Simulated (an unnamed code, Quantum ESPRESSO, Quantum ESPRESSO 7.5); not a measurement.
## 1T-NiO2, 1 layer: biaxial strain by an ASE script

Aim: band edges, gap and stiffness of 1T-NiO2, 1 layer under biaxial strain.

Calculated with Quantum ESPRESSO 7.5; plane-wave DFT, PBE, GBRV ultrasoft pseudopotentials (geometry by the unnamed code with PAW datasets; geometry under PBE).

## Step 1: Set-up

The cell holds 3 atoms: 2 O and 1 Ni. Cell: a = 2.590 Å, b = 2.590 Å, c = 16.990 Å, α = 90.0°, β = 90.0°, γ = 120.0°. It derives from NiO2. Vacuum lies along c.

This sheet is a model structure: its symmetry is held, and its stability is not tested here.

## Step 2: Relaxation with the unnamed code

A relaxation in the unnamed code fixes the structure of this slab for the runs on it.

Input file input.yaml:

```yaml
crystal:
  lattice:
    - [2.589848, 0.0, 0.0]
    - [-1.294924, 2.2428741599, 0.0]
    - [0.0, 0.0, 16.9898192001]
  atoms:
    - { symbol: O, position: [0.6666666667, 0.3333333333, 0.4414408365] }
    - { symbol: Ni, position: [0.0, 0.0, 0.5] }
    - { symbol: O, position: [0.3333333333, 0.6666666667, 0.5585591635] }
kpoints:
  mp_grid: { grid: [12, 12, 1] }
hamiltonian:
  xc: pbe
scf:
  occupations: { method: fermi_dirac, width: 0.05 }
  convergence: { dr2_threshold: 1.0e-08 }
efield:
  axis: 3
  dipole_correction: true
  ramp_position: 0.97
  ramp_width: 0.04
relax:
  f_tol: 0.01
  cell: { fix: [c, alpha, beta] }
output:
  write_potential: true
  write_density: true
  volumetric_format: npy
```

Started as:

```bash
$ dft run input.yaml --threads 2 --pin off --max-ram 4096MiB --backend cpu --events-out ev --progress --plain --runs-dir out
```

Numbers of over 12 decimals in the logs are rounded to 6 here.

Output:

```text
Warning: relax.cell: scf.convergence.dr2_threshold = 1e-8 eV is looser than the 3e-10 eV advised for a relaxation that steers and ends on the stress (1e-10 eV for each atom of the cell: 3). What an SCF threshold leaves in a stress goes as its square root, and in the free energy as the threshold itself, and one threshold admits the most on a small cell: [figures from the program's tests cut] Set scf.convergence.dr2_threshold to 3e-10 eV or tighter. The threshold is an SCF's pass mark: one that does not reach it within its budget of iterations ends unconverged, or closes short of it on a stop that the run arms, and scf.convergence.dr2_threshold's page says what that costs each kind of run
Engine: dft, aarch64-unknown-linux-gnu
Pseudopotentials: kind: paw
Pseudopotential: O, paw, valence charge 6, recommended cutoff 420 eV (normal), O.paw
Pseudopotential: Ni, paw, valence charge 18, recommended cutoff 420 eV (normal), Ni.paw
Functional definition: PBE
  parameter kappa = 0.804
  parameter beta = 0.066725
  exchange = pbe_x(kappa = kappa, mu = beta*pi^2/3)
  correlation = pbe_c(beta = beta)
Crystal: 3 atoms, lattice volume = 98.689 Å³
Basis set: ecut = 420 eV, 1995 PW (Γ), exchange–correlation on 36×36×240 points (8 copies of the dense FFT grid, shifted against one another)
Bands: 19, of which v1, the nominal top of the filled ones, is band 15 counted from 1 (14 counted from 0)
Symmetry: 6 space group operations
k-points: 19 of 144 (time reversal used)
Non-local potential: O, projectors of the file, l = 0: 2, l = 1: 2, l = 2: 1
Non-local potential: Ni, projectors of the file, l = 0: 3, l = 1: 2, l = 2: 3, l = 3: 1
PAW form: soft (Blöchl's): semilocal exchange-correlation on the pseudo side does not see the compensation charge
PAW one-centre angular grid: O, 110 points (default); XC on 64 Gauss nodes
PAW one-centre angular grid: Ni, 590 points (default); XC on 64 Gauss nodes
Initial density: superposition of atomic densities (neutral atoms: chi_scale 0, normalization atom), corrected by the library's trained network
Initial wavefunctions: pseudopotential atomic-orbital guess
Functional: x = pbe(κ = 0.804, μ = 0.219515), c = pbe(β = 0.066725)
SCF iter   1: F=—  HF=-6971.094898 eV  |F-HF|=—  |Δ(HF+E_count)|=         —  Δρ=7.59e-3  dr2=3.12e-2  ethr=1.77e-3  p=0.000 e·Å  D=1.00e-4 V/Å  ΔV_dip=-0.00 eV  dr2_dipole=8.54e-9  V_vac-E_F(+/−)=7.60/7.61 eV  ⟨swp⟩=8.1  Hψ=2129  notcnv=0
efield: sawtooth ramp at fractional position 0.9700 (set: `efield.ramp_position`, or a place that a band, a saddle search or an elastic batch's reference lends), width 0.0400; the density the first Hamiltonian is built on has a dipole p = 0.000 e·Å; the dipole correction subtracts the counter field D = 1.00e-4 V/Å, which shifts the + side's vacuum level by -0.00 eV against the − side's; the planar-averaged density in the ramp window peaks in size at 4.4e-5 e/Å³
preconditioner: auto → none  [insulator: Δε(μ)=1.811 eV  Ē_g=12.916 eV  σ=0.050 eV  W_gap=1.00  n_scr=12 (ndim 8)  ℏωp=17.5 eV  f_vac=0.730  D(μ)=0.00/eV (n_scr^D=0)  ε∞_Penn≈2.8]
SCF iter   2: F=—  HF=-6971.120629 eV  |F-HF|=—  |Δ(HF+E_count)|=   2.57e-2  Δρ=1.77e-2  dr2=2.37e-1  ethr=1.04e-4  p=0.000 e·Å  D=1.19e-5 V/Å  ΔV_dip=-0.00 eV  dr2_dipole=4.00e-8  V_vac-E_F(+/−)=7.72/7.72 eV  ⟨swp⟩=4.2  Hψ=1104  notcnv=0
SCF iter   3: F=—  HF=-6971.092125 eV  |F-HF|=—  |Δ(HF+E_count)|=   2.85e-2  Δρ=3.42e-3  dr2=6.41e-3  ethr=1.04e-4  p=0.000 e·Å  D=6.66e-5 V/Å  ΔV_dip=-0.00 eV  dr2_dipole=9.55e-8  V_vac-E_F(+/−)=7.44/7.44 eV  ⟨swp⟩=2.3  Hψ=679  notcnv=0
SCF iter   4: F=—  HF=-6971.091677 eV  |F-HF|=—  |Δ(HF+E_count)|=   4.47e-4  Δρ=5.09e-4  dr2=1.60e-4  ethr=2.14e-5  p=-0.000 e·Å  D=-3.17e-4 V/Å  ΔV_dip=0.01 eV  dr2_dipole=4.71e-6  V_vac-E_F(+/−)=7.37/7.37 eV  ⟨swp⟩=2.4  Hψ=643  notcnv=0
SCF iter   5: F=—  HF=-6971.091804 eV  |F-HF|=—  |Δ(HF+E_count)|=   1.27e-4  Δρ=7.58e-4  dr2=1.40e-3  ethr=5.34e-7  p=0.001 e·Å  D=1.87e-3 V/Å  ΔV_dip=-0.03 eV  dr2_dipole=2.03e-4  V_vac-E_F(+/−)=7.34/7.37 eV  ⟨swp⟩=3.3  Hψ=760  notcnv=0
SCF iter   6: F=—  HF=-6971.091712 eV  |F-HF|=—  |Δ(HF+E_count)|=   9.17e-5  Δρ=2.92e-4  dr2=1.95e-4  ethr=5.34e-7  p=-0.000 e·Å  D=-7.32e-4 V/Å  ΔV_dip=0.01 eV  dr2_dipole=2.77e-5  V_vac-E_F(+/−)=7.36/7.35 eV  ⟨swp⟩=2.1  Hψ=526  notcnv=0
SCF iter   7: F=—  HF=-6971.091700 eV  |F-HF|=—  |Δ(HF+E_count)|=   1.26e-5  Δρ=7.35e-5  dr2=1.20e-5  ethr=5.34e-7  p=-0.000 e·Å  D=-2.08e-4 V/Å  ΔV_dip=0.00 eV  dr2_dipole=1.78e-6  V_vac-E_F(+/−)=7.36/7.35 eV  ⟨swp⟩=1.1  Hψ=362  notcnv=0
SCF iter   8: F=—  HF=-6971.091671 eV  |F-HF|=—  |Δ(HF+E_count)|=   2.82e-5  Δρ=6.70e-6  dr2=3.94e-8  ethr=4.00e-8  p=-0.000 e·Å  D=-1.40e-6 V/Å  ΔV_dip=0.00 eV  dr2_dipole=2.86e-10  V_vac-E_F(+/−)=7.35/7.35 eV  ⟨swp⟩=2.0  Hψ=491  notcnv=0
SCF iter   9: F=—  HF=-6971.091669 eV  |F-HF|=—  |Δ(HF+E_count)|=   2.14e-6  Δρ=3.89e-6  dr2=1.24e-8  ethr=3.33e-11  p=-0.000 e·Å  D=-2.00e-5 V/Å  ΔV_dip=0.00 eV  dr2_dipole=1.54e-9  V_vac-E_F(+/−)=7.35/7.35 eV  ⟨swp⟩=12.1  Hψ=3002  notcnv=0
SCF iter  10: F=-6971.091669 eV  HF=-6971.091669 eV  |F-HF|=9.90e-10  |Δ(HF+E_count)|=  8.28e-11  Δρ=9.78e-7  dr2=1.13e-9  ethr=3.33e-11  p=-0.000 e·Å  D=-2.41e-5 V/Å  ΔV_dip=0.00 eV  dr2_dipole=2.45e-10  V_vac-E_F(+/−)=7.35/7.35 eV  ⟨swp⟩=9.6  Hψ=2463  notcnv=0
SCF 1 converged in 10 iterations: F = -6971.091669 eV  dr2 = 1.13e-9
  greatest PAW one-centre occupation: 1.000 electrons in one spin orbital (limit 2), on the Ni atom at site 1 (counted from 0), in its partial waves of l = 0
relax step   1: F+E_penalty+E_count = -6971.09166932 eV  Δ(F+E_penalty+E_count) = +0.000e0 eV  max|allowed force component| = 1.347e0 eV/Å  Δτ_max = 0.0000 Å  P = +11.215 GPa  Ω = 98.689 Å³  fix = [c, alpha, beta]  reactions: c +4.346 GPa  (10 SCF iters, accepted)
Crystal: 3 atoms, lattice volume = 106.063 Å³
Basis set: ecut = 420 eV, 2103 PW (Γ), exchange–correlation on 36×36×240 points (8 copies of the dense FFT grid, shifted against one another)
Initial density: handed on by an earlier stage of this run
Initial wavefunctions: those handed on with the density
iter 1 solved again at ethr=4.37e-4 eV; its pass at ethr=3.10e-3 eV (dr2=1.31e-1 eV) is discarded
SCF iter   1: F=—  HF=-6971.537891 eV  |F-HF|=—  |Δ(HF+E_count)|=         —  Δρ=1.32e-2  dr2=1.32e-1  ethr=4.37e-4  p=-0.000 e·Å  D=-2.11e-5 V/Å  ΔV_dip=0.00 eV  dr2_dipole=1.54e-10  V_vac-E_F(+/−)=7.31/7.31 eV  ⟨swp⟩=1.5  Hψ=2530  notcnv=0  defer=1
[...]
relax step   6: F+E_penalty+E_count = -6971.75346956 eV  Δ(F+E_penalty+E_count) = -7.118e-2 eV  max|allowed force component| = 1.919e-2 eV/Å  Δτ_max = 0.0000 Å  P = +0.776 GPa  Ω = 114.698 Å³  fix = [c, alpha, beta]  reactions: c +0.049 GPa  stress off target by 1.14e0 GPa on what of the cell is left free  SCF on the basis re-selected at this cell (its energy is not comparable with the rows above)  (8 SCF iters)
[...]
relax step   7: F+E_penalty+E_count = -6971.75811263 eV  Δ(F+E_penalty+E_count) = -4.643e-3 eV  max|allowed force component| = 1.172e-3 eV/Å  Δτ_max = 0.0088 Å  P = +0.149 GPa  Ω = 116.539 Å³  energy of the carried Pulay correction = -2.963e-3 eV  fix = [c, alpha, beta]  reactions: c +0.005 GPa  (8 SCF iters, accepted)
[...]
relax step   8: F+E_penalty+E_count = -6971.75756666 eV  Δ(F+E_penalty+E_count) = +5.460e-4 eV  max|allowed force component| = 1.631e-3 eV/Å  Δτ_max = 0.0028 Å  P = +0.001 GPa  Ω = 117.044 Å³  energy of the carried Pulay correction = -3.844e-3 eV  fix = [c, alpha, beta]  reactions: c +0.016 GPa  (8 SCF iters, accepted)
iter 1 solved again at ethr=2.02e-6 eV; its pass at ethr=3.10e-3 eV (dr2=6.07e-4 eV) is discarded
SCF iter   1: F=—  HF=-6971.756914 eV  |F-HF|=—  |Δ(HF+E_count)|=         —  Δρ=3.25e-4  dr2=4.65e-6  ethr=2.02e-6  p=-0.000 e·Å  D=-1.41e-5 V/Å  ΔV_dip=0.00 eV  dr2_dipole=9.26e-12  V_vac-E_F(+/−)=7.44/7.44 eV  ⟨swp⟩=3.6  Hψ=3062  notcnv=0
efield: sawtooth ramp at fractional position 0.9700 (set: `efield.ramp_position`, or a place that a band, a saddle search or an elastic batch's reference lends), width 0.0400; the density the first Hamiltonian is built on has a dipole p = -0.000 e·Å; the dipole correction subtracts the counter field D = -1.41e-5 V/Å, which shifts the + side's vacuum level by +0.00 eV against the − side's; the planar-averaged density in the ramp window peaks in size at 2.3e-5 e/Å³
preconditioner: auto → none  [insulator: Δε(μ)=1.302 eV  Ē_g=11.765 eV  σ=0.050 eV  W_gap=1.00  n_scr=10 (ndim 8)  ℏωp=16.1 eV  f_vac=0.737  D(μ)=0.00/eV (n_scr^D=0)  ε∞_Penn≈2.9]
SCF iter   2: F=—  HF=-6971.759822 eV  |F-HF|=—  |Δ(HF+E_count)|=   2.91e-3  Δρ=1.71e-4  dr2=4.91e-6  ethr=1.55e-8  p=-0.000 e·Å  D=-1.68e-5 V/Å  ΔV_dip=0.00 eV  dr2_dipole=7.61e-11  V_vac-E_F(+/−)=7.44/7.44 eV  ⟨swp⟩=3.2  Hψ=851  notcnv=0
SCF iter   3: F=—  HF=-6971.760835 eV  |F-HF|=—  |Δ(HF+E_count)|=   1.01e-3  Δρ=2.38e-4  dr2=4.33e-5  ethr=1.55e-8  p=-0.000 e·Å  D=-9.74e-6 V/Å  ΔV_dip=0.00 eV  dr2_dipole=2.34e-9  V_vac-E_F(+/−)=7.44/7.44 eV  ⟨swp⟩=2.8  Hψ=797  notcnv=0  recentre
SCF iter   4: F=—  HF=-6971.761397 eV  |F-HF|=—  |Δ(HF+E_count)|=   5.62e-4  Δρ=2.40e-5  dr2=9.22e-8  ethr=1.55e-8  p=-0.000 e·Å  D=-2.03e-5 V/Å  ΔV_dip=0.00 eV  dr2_dipole=9.63e-10  V_vac-E_F(+/−)=7.44/7.44 eV  ⟨swp⟩=3.0  Hψ=829  notcnv=0
SCF iter   5: F=—  HF=-6971.761487 eV  |F-HF|=—  |Δ(HF+E_count)|=   8.98e-5  Δρ=1.68e-5  dr2=7.22e-7  ethr=3.07e-10  p=0.000 e·Å  D=2.28e-5 V/Å  ΔV_dip=-0.00 eV  dr2_dipole=9.12e-8  V_vac-E_F(+/−)=7.44/7.44 eV  ⟨swp⟩=3.2  Hψ=771  notcnv=0
SCF iter   6: F=—  HF=-6971.761488 eV  |F-HF|=—  |Δ(HF+E_count)|=   9.30e-7  Δρ=3.72e-6  dr2=2.83e-8  ethr=3.07e-10  p=-0.000 e·Å  D=-2.29e-5 V/Å  ΔV_dip=0.00 eV  dr2_dipole=2.69e-9  V_vac-E_F(+/−)=7.44/7.44 eV  ⟨swp⟩=2.1  Hψ=494  notcnv=0
SCF iter   7: F=-6971.761488 eV  HF=-6971.761488 eV  |F-HF|=7.94e-8  |Δ(HF+E_count)|=   3.48e-7  Δρ=9.01e-7  dr2=8.62e-10  ethr=3.33e-11  p=-0.000 e·Å  D=-1.65e-5 V/Å  ΔV_dip=0.00 eV  dr2_dipole=9.22e-12  V_vac-E_F(+/−)=7.44/7.44 eV  ⟨swp⟩=10.9  Hψ=2804  notcnv=0
SCF 9 converged in 7 iterations: F = -6971.761488 eV  dr2 = 8.62e-10
relax step   9: F+E_penalty+E_count = -6971.76148847 eV  Δ(F+E_penalty+E_count) = -3.922e-3 eV  max|allowed force component| = 1.750e-3 eV/Å  Δτ_max = 0.0000 Å  P = +0.009 GPa  Ω = 117.044 Å³  fix = [c, alpha, beta]  reactions: c +0.002 GPa  stress off target by 1.22e-2 GPa on what of the cell is left free  SCF on the basis re-selected at this cell (its energy is not comparable with the rows above)  (7 SCF iters)
basis re-selected at this cell: Δ(F+E_penalty+E_count) = -3.922e-3 eV, ΔP = +0.008 GPa vs the last step (what re-selecting the basis moved, of the pressure what is left beyond the Pulay correction that the steps carried, after the strain that the cell walked since its last selection, with what the two solves' SCF thresholds leave and, on support functions, any second-order correction that the steps lacked; it is no m [...]
WARN: The output density's exchange-correlation potential varies sharply where the density is thin. Do not read a vacuum level from v_tot or v_xc, or from such a field of the output density. On a cell that repeats whose density bears no net charge and no dipole along the vacuum's axis use v_es (v_loc + v_h of the components); under efield.dipole_correction with no amplitude use v_es + v_field, which holds any externa [...]
SCF converged after 7 iterations
Free energy (F): -6971.761488 eV
Harris-Foulkes:  -6971.761488 eV  (|F-HF|=7.94e-8)
Internal energy: -6971.761488 eV  (E = F + TS)
E sigma→0 (E₀):  -6971.761488 eV
Entropy (-TS):   -0.000001 eV (-0.000 meV/atom)
Fermi energy:    -3.368325 eV
Dipole field:    D = -0.000011 V/Å  (p = -0.000007 e·Å, saw-weighted, corrected)
Work function:   Φ+ = 7.4415 eV   Φ− = 7.4414 eV
Levels:          The Fermi level and band energies are counted from a zero that moves with the ramp; work functions are not
--- Per-component energies (eV) ---
  E_band       = -836.251156
  E_kinetic    = 622.826488
  E_local      = -28800.342486  (includes V_loc(G=0)·N_el)
  E_nonlocal   = 722.059493
  E_hartree    = 13745.129742
  E_xc         = -230.757369
  E_vxc        = -295.510546  (∫ρ·V_xc dr)
  E_paw        = -1934.152185  (= ΣΔE_a)
  E_vpaw       = -575.548590  (= ΣTr[D̂ρ^β])
  E_aug_tail   = 0.004850  (compensation charges beyond the density's cutoff)
  E_efield     = 0.000000  (sawtooth field / dipole correction)
  E_vefield    = 0.000057  (∫n·V_field dr)
  E_ewald      = 8903.469979
  E_smearing   = -0.000001  (= −TS)
  E_closure    = -0.000000  (closes the sum)
  Σ components = -6971.761488   (vs F -6971.761488, Δ=0.00e0)
--- Forces (eV/Å), atoms counted from 1 ---
  atom   1  O      0.00000000     0.00000000    -0.00168089
  atom   2  Ni     0.00000000    -0.00000000    -0.00006591
  atom   3  O      0.00000000    -0.00000000     0.00175130
  max |Σ_I F_I| component: 4.50e-6 eV/Å
--- Stress (GPa, compression-positive) ---
        0.012232       0.000000      -0.000000
       -0.000000       0.012232      -0.000000
       -0.000000      -0.000000       0.002244
  P = ⅓ Tr σ = 0.0089 GPa (0.089 kbar)
--- Band table (eV; the first three rows and the last of 19) ---
  k-point 0: bands = [... 11 lower, -5.2110, -4.9311, -4.9311, -4.1069, -1.6314, -1.6314, 3.2213, 3.7847]
  k-point 1: bands = [... 11 lower, -5.1062, -5.0197, -4.7984, -4.0427, -1.8588, -1.6828, 3.4489, 3.9501]
  k-point 2: bands = [... 11 lower, -5.2404, -4.7153, -4.6415, -4.0489, -2.3774, -1.7874, 4.0643, 4.4351]
  k-point 18: bands = [... 11 lower, -6.6030, -5.6377, -4.6397, -4.6397, -2.3757, -2.3757, 10.3659, 10.3721]
--- Relaxed structure (7 steps of the walk, 7 accepted, 2 SCFs on fresh bases) ---
  F+E_penalty+E_count = -6971.76148847 eV   max|allowed force component| = 1.750e-3 eV/Å   (the final SCF, on the basis selected at the relaxed cell)
  cell:  # Å, volume = 117.0442 Å³
    - [2.820429, 0.0, 0]
    - [-1.410215, 2.442563, 0]
    - [0, 0, 16.9898192001]
  atoms:
    - { symbol: O, position: [0.666667, 0.333333, 0.444544] }
    - { symbol: Ni, position: [0, 0, 0.500000] }
    - { symbol: O, position: [0.333333, 0.666667, 0.555456] }
```

Run time: 38 s. Hardware: 2 threads of Arm Neoverse N1, shared host; peak memory 0.4 GiB; 75 s of CPU time.

Relaxation path:

```
step  energy less that of the first step (eV)  largest force component (eV/Å)  pressure (GPa)  volume (Å³)
   1                                   0.0000                          1.3474           11.22        98.69
   2                                  -0.4328                          0.7038            5.37       106.06
   3                                  -0.5881                          0.1978            0.69       113.65
   4                                  -0.5906                          0.0507           -0.03       114.65
   5                                  -0.5906                          0.0069           -0.15       114.70
  6*                                  -0.6618                          0.0192            0.78       114.70
   7                                  -0.6664                          0.0012            0.15       116.54
   8                                  -0.6659                          0.0016            0.00       117.04
  9*                                  -0.6698                          0.0018            0.01       117.04
```

Relaxation steps marked * repeat the geometry before them on a plane-wave basis chosen anew for their cell, so energy and pressure can jump there.

Forces are held to the 6 operations that the run works with; a distortion that breaks them can't arise in this run.

```
cell as run  before  after  change
      a (Å)   2.590  2.820  +8.9 %
      b (Å)   2.590  2.820  +8.9 %
```

The atoms that moved most (Å, along periodic axes as changes of fractional coordinates times the final cell, across vacuum about the mean position):

```
atom     dx     dy      dz  length
  O3  0.000  0.000  -0.053   0.053
  O1  0.000  0.000   0.053   0.053
```

The relaxed structure:

```cif
data_structure
_symmetry_space_group_name_H-M 'P 1'
_symmetry_Int_Tables_number 1
_cell_length_a 2.8204
_cell_length_b 2.8204
_cell_length_c 16.9898
_cell_angle_alpha 90.000
_cell_angle_beta 90.000
_cell_angle_gamma 120.000
_cell_volume 117.04
loop_
_atom_site_label
_atom_site_type_symbol
_atom_site_fract_x
_atom_site_fract_y
_atom_site_fract_z
_atom_site_occupancy
O1 O 0.66667 0.33333 0.44454 1
Ni2 Ni 0.00000 0.00000 0.50000 1
O3 O 0.33333 0.66667 0.55546 1
```

Read from the output:

* free energy: -6971.7615 eV
* Fermi energy: -3.368 eV
* gap by band count: 1.302 eV
* symmetry operations: 6
* dipole along the normal: -7.19e-6 e·Å
* vacuum level at the upper face over a Fermi level inside the gap: 7.442 eV
* vacuum level at the lower face over a Fermi level inside the gap: 7.441 eV

(Part 1 of 2 ends here.)

[Logs are printed without paths, hosts, clocks, repeated set-up lines and the standing remarks that a program may print on its own settings, such as how far it seeks lower states.]

[Hosts, paths, dates, database ids (printed as entryN), source tags and the programs' standing remarks are cut or masked in the printed files.]

[Maps of the electrostatic potential energy from the unnamed code leave out the sawtooth potential of an applied field or a dipole correction, so their vacuum need not be flat; planar profiles and work functions include it.]
